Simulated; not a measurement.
# Dielectric response of CaF2 (111) films, part 6 of 6

Aim: the electronic and static ε of fluorite CaF2 (111) from films of several thicknesses in a field.

Plane-wave DFT, PBEsol, built-in PAW.

So far. Step 35 (Atoms held, 18 atoms, units 6, field -0.05 V/Å): The dipole is -0.0385 e·Å, and the gap on the mesh 6.452 eV. Step 36 (Response with the atoms held, 18 atoms, units 6): The induced dipole is that of a conductor 10.79 Å thick.

## 39. Varying the input: kpoints.mp_grid.shift = [0.5, 0.5, 0.0]

This step: plane-wave DFT, PBEsol, built-in PAW.

System of this step: CaF2 (111), 2 units. The cell holds 6 atoms: 4 F and 2 Ca. Cell: a = 3.861 Å, b = 3.861 Å, c = 22.728 Å, α = 90.0°, β = 90.0°, γ = 120.0°. It derives from CaF2 (fluorite CaF2). Vacuum lies along c.

A run with a changed input: it repeats the earlier run at 0.05 V/Å, 2 units with kpoints.mp_grid.shift to [0.5, 0.5, 0.0].

input.yaml reads:

```yaml
crystal:
  lattice:
    - [3.8608030283, -2.9e-09, 0.0]
    - [-1.9304015116, 3.3435535029, 0.0]
    - [0.0, 0.0, 22.7284987047]
  atoms:
    - { symbol: F, position: [0.6666666667, 0.3333333333, 0.3979166974] }
    - { symbol: Ca, position: [0.3333333333, 0.6666666667, 0.4322845304] }
    - { symbol: F, position: [0.0, 0.0, 0.4666459292] }
    - { symbol: F, position: [0.3333333333, 0.6666666667, 0.5333540643] }
    - { symbol: Ca, position: [0.0, 0.0, 0.567715474] }
    - { symbol: F, position: [0.6666666667, 0.3333333333, 0.6020833047] }
kpoints:
  mp_grid: { grid: [12, 12, 1], shift: [0.5, 0.5, 0.0] }
hamiltonian:
  xc: pbesol
scf:
  occupations: { method: fixed }
  convergence: { dr2_threshold: 1.0e-10 }
efield:
  axis: 3
  dipole_correction: true
  ramp_position: 0.97
  ramp_width: 0.06
  amplitude: 0.05
output:
  write_potential: true
  write_density: true
  volumetric_format: npy
```

Run with:

```console
> dft run input.yaml --threads 4 --pin off --max-ram 16384MiB --backend cpu --events-out ev --progress --plain --runs-dir out
```

Numbers of over 12 decimals in the logs are rounded to 6 here.

The program printed:

```text
Warning: crystal.symmetry: narrowed to the stabiliser of the k-point mesh — unitary ops 6 → 2; excluded 4 operations that carry a point of the 12×12×1 mesh (shift [0.5, 0.5, 0]) off the mesh (the run samples exactly the mesh kpoints.mp_grid names, as under crystal.symmetry.detect: false, and its converged state has the mesh's symmetry, not the crystal's; ε∞, the Born charges and the force constants of a linear response (`dielectric:` by the response, `phonons.method: dfpt`) are averaged over those of the crystal's operations that the state keeps within a tolerance, where `mesh_tensors`, `unaveraged_element` or `gamma_mean_max_change_ev_ang2` stands beside them; [rest of the remark cut]
[...]
Crystal: 6 atoms, lattice volume = 293.398 Å³
Basis set: ecut = 420 eV, 5787 PW (Γ)
Bands: 30, of which v1, the nominal top of the filled ones, is band 24 counted from 1 (23 counted from 0)
Symmetry: 2 space group operations
k-points: 42 of 144 (time reversal used)
[...]
SCF iter   1: F=—  HF=-6803.908386 eV  |F-HF|=—  |Δ(HF+E_count)|=         —  Δρ=5.45e-2  dr2=9.45e0  ethr=3.10e-3  p=0.024 e·Å  D=1.48e-2 V/Å  ΔV_dip=-0.34 eV  dr2_dipole=1.52e-4  V_vac-E_F(+/−)=13.93/13.23 eV  ⟨swp⟩=6.9  Hψ=5350  notcnv=0  defer=154
[...]
SCF iter  12: F=-6801.067675 eV  HF=-6801.067675 eV  |F-HF|=3.18e-11  |Δ(HF+E_count)|=  3.44e-10  Δρ=1.36e-7  dr2=2.04e-11  ethr=1.00e-12  p=0.013 e·Å  D=8.17e-3 V/Å  ΔV_dip=-0.19 eV  dr2_dipole=8.69e-15  V_vac-E_F(+/−)=8.39/7.54 eV  ⟨swp⟩=19.9  Hψ=7640  notcnv=0
SCF 1 converged in 12 iterations: F = -6801.067675 eV  dr2 = 2.04e-11
[...]
SCF converged after 12 iterations
[...]
Free energy (F): -6801.067675 eV
[...]
Internal energy: -6801.067675 eV  (E = F + TS)
E sigma→0 (E₀):  -6801.067675 eV
Fermi energy:    -4.849420 eV
Dipole field:    D = 0.008166 V/Å  (p = 0.013240 e·Å, saw-weighted, corrected)
Work function:   not extracted (applied field tilts the vacuum); planar V_es + V_field profile in the machine report
[...]
--- Band table (eV; the first three rows and the last of 42) ---
  k-point 0: bands = [... 20 lower, -5.2606, -5.1526, -5.0540, -5.0503, 1.8696, 2.2972, 3.1169, 3.8126, ... 2 higher]
  k-point 1: bands = [... 20 lower, -5.2404, -5.1109, -5.0631, -5.0350, 2.1459, 2.5185, 3.3566, 3.8074, ... 2 higher]
  k-point 2: bands = [... 20 lower, -5.1905, -5.0996, -5.0856, -4.9675, 2.5766, 2.8887, 3.6657, 3.7857, ... 2 higher]
  k-point 41: bands = [... 20 lower, -5.2781, -5.2206, -4.9795, -4.8494, 3.3141, 3.7275, 4.1090, 4.2501, ... 2 higher]
```

Elapsed: 13 s, on 4 threads of Arm Neoverse V1, shared host; peak memory 0.74 GiB; 52 s of CPU time.

Numbers from this step:

```
gap on the k-mesh       : 6.660 eV
dipole along the normal : 0.01324 e·Å
```

| quantity | this run | earlier run | difference |
| --- | --- | --- | --- |
| dipole along the normal (e·Å) | 0.01324 | 0.01324 | -6.7e-8 |
| gap on the k-mesh (eV) | 6.660 | 6.630 | 0.030 |

What moves beyond 0.01 in its unit (for the dipole 0.5 % and 5e-5 e·Å): gap on the k-mesh (+0.0301 eV).

## 40. The same run with other settings: scf.algorithm = "density_mixing"

Another changed input: it repeats the earlier run at 0.05 V/Å, 2 units with scf.algorithm to density_mixing.

input.yaml: that of step 39 with these lines changed.

```diff
@@ -13,3 +13,3 @@
 kpoints:
-  mp_grid: { grid: [12, 12, 1], shift: [0.5, 0.5, 0.0] }
+  mp_grid: { grid: [12, 12, 1] }
 hamiltonian:
@@ -19,2 +19,3 @@
   convergence: { dr2_threshold: 1.0e-10 }
+  algorithm: density_mixing
 efield:
```

The program printed:

```text
[...]
Crystal: 6 atoms, lattice volume = 293.398 Å³
Basis set: ecut = 420 eV, 5787 PW (Γ)
Bands: 30, of which v1, the nominal top of the filled ones, is band 24 counted from 1 (23 counted from 0)
Symmetry: 6 space group operations
k-points: 19 of 144 (time reversal used)
[...]
SCF iter   1: F=—  HF=-6803.908757 eV  |F-HF|=—  |Δ(HF+E_count)|=         —  Δρ=5.45e-2  dr2=9.44e0  ethr=3.10e-3  p=0.024 e·Å  D=1.48e-2 V/Å  ΔV_dip=-0.34 eV  dr2_dipole=1.54e-4  V_vac-E_F(+/−)=13.93/13.23 eV  ⟨swp⟩=6.8  Hψ=2498  notcnv=0  defer=68
[...]
SCF iter  12: F=-6801.067804 eV  HF=-6801.067804 eV  |F-HF|=1.91e-11  |Δ(HF+E_count)|=  3.78e-10  Δρ=1.30e-7  dr2=1.89e-11  ethr=1.00e-12  p=0.013 e·Å  D=8.17e-3 V/Å  ΔV_dip=-0.19 eV  dr2_dipole=2.42e-15  V_vac-E_F(+/−)=8.39/7.54 eV  ⟨swp⟩=23.1  Hψ=3369  notcnv=0
[...]
SCF 1 converged in 12 iterations: F = -6801.067804 eV  dr2 = 1.89e-11
[...]
SCF converged after 12 iterations
[...]
Free energy (F): -6801.067804 eV
[...]
Internal energy: -6801.067804 eV  (E = F + TS)
E sigma→0 (E₀):  -6801.067804 eV
Fermi energy:    -4.849623 eV
Dipole field:    D = 0.008166 V/Å  (p = 0.013240 e·Å, saw-weighted, corrected)
Work function:   not extracted (applied field tilts the vacuum); planar V_es + V_field profile in the machine report
[...]
--- Band table (eV; the first three rows and the last of 19) ---
  k-point 0: bands = [... 20 lower, -5.2530, -5.1795, -5.0483, -5.0483, 1.7799, 2.2289, 3.0441, 3.7752, ... 2 higher]
  k-point 1: bands = [... 20 lower, -5.2573, -5.1454, -5.0529, -5.0528, 1.8987, 2.3198, 3.1411, 3.8206, ... 2 higher]
  k-point 2: bands = [... 20 lower, -5.2218, -5.1022, -5.0720, -5.0236, 2.2231, 2.5829, 3.4275, 3.7832, ... 2 higher]
  k-point 18: bands = [... 20 lower, -5.1406, -5.0969, -5.0798, -4.8749, 3.5469, 3.8735, 3.9401, 4.2841, ... 2 higher]
```

It took 6.1 s on 4 threads; peak memory 0.58 GiB.

Numbers from this step:

| Item | Value |
| --- | --- |
| gap on the k-mesh | 6.630 eV |

| quantity | this run | earlier run | difference |
| --- | --- | --- | --- |
| dipole along the normal (e·Å) | 0.01324 | 0.01324 | 0 |
| gap on the k-mesh (eV) | 6.630 | 6.630 | 0 |

Nothing in the table moves by 0.01 in its unit (for the dipole 0.5 % and 5e-5 e·Å).

## 41. Summary of results

```json
{"electronic ε from the thickness series": "2.32", "static ε from the thickness series": "7.95", "local electronic ε, middle of 6 units": "2.32"}
```

What this shows: The films give an electronic ε of 2.32 and a static ε of 7.95. The slope of the series and the field inside the thickest film give 2.32 and 2.32, in agreement. Ions raise ε from 2.32 to 7.95. The in-plane lattice constants are held at typed bulk values. Semilocal functionals tend to overestimate the electronic ε a little.

[Logs are printed without paths, hosts, clocks, repeated set-up lines and the standing remarks that a program may print on its own settings, such as how far it seeks lower states.]

[Hosts, paths, dates, database ids (printed as entryN), source tags and the programs' standing remarks are cut or masked in the printed files.]

[Maps of the electrostatic potential energy from the program leave out the sawtooth potential of an applied field or a dipole correction, so their vacuum need not be flat; planar profiles and work functions include it.]
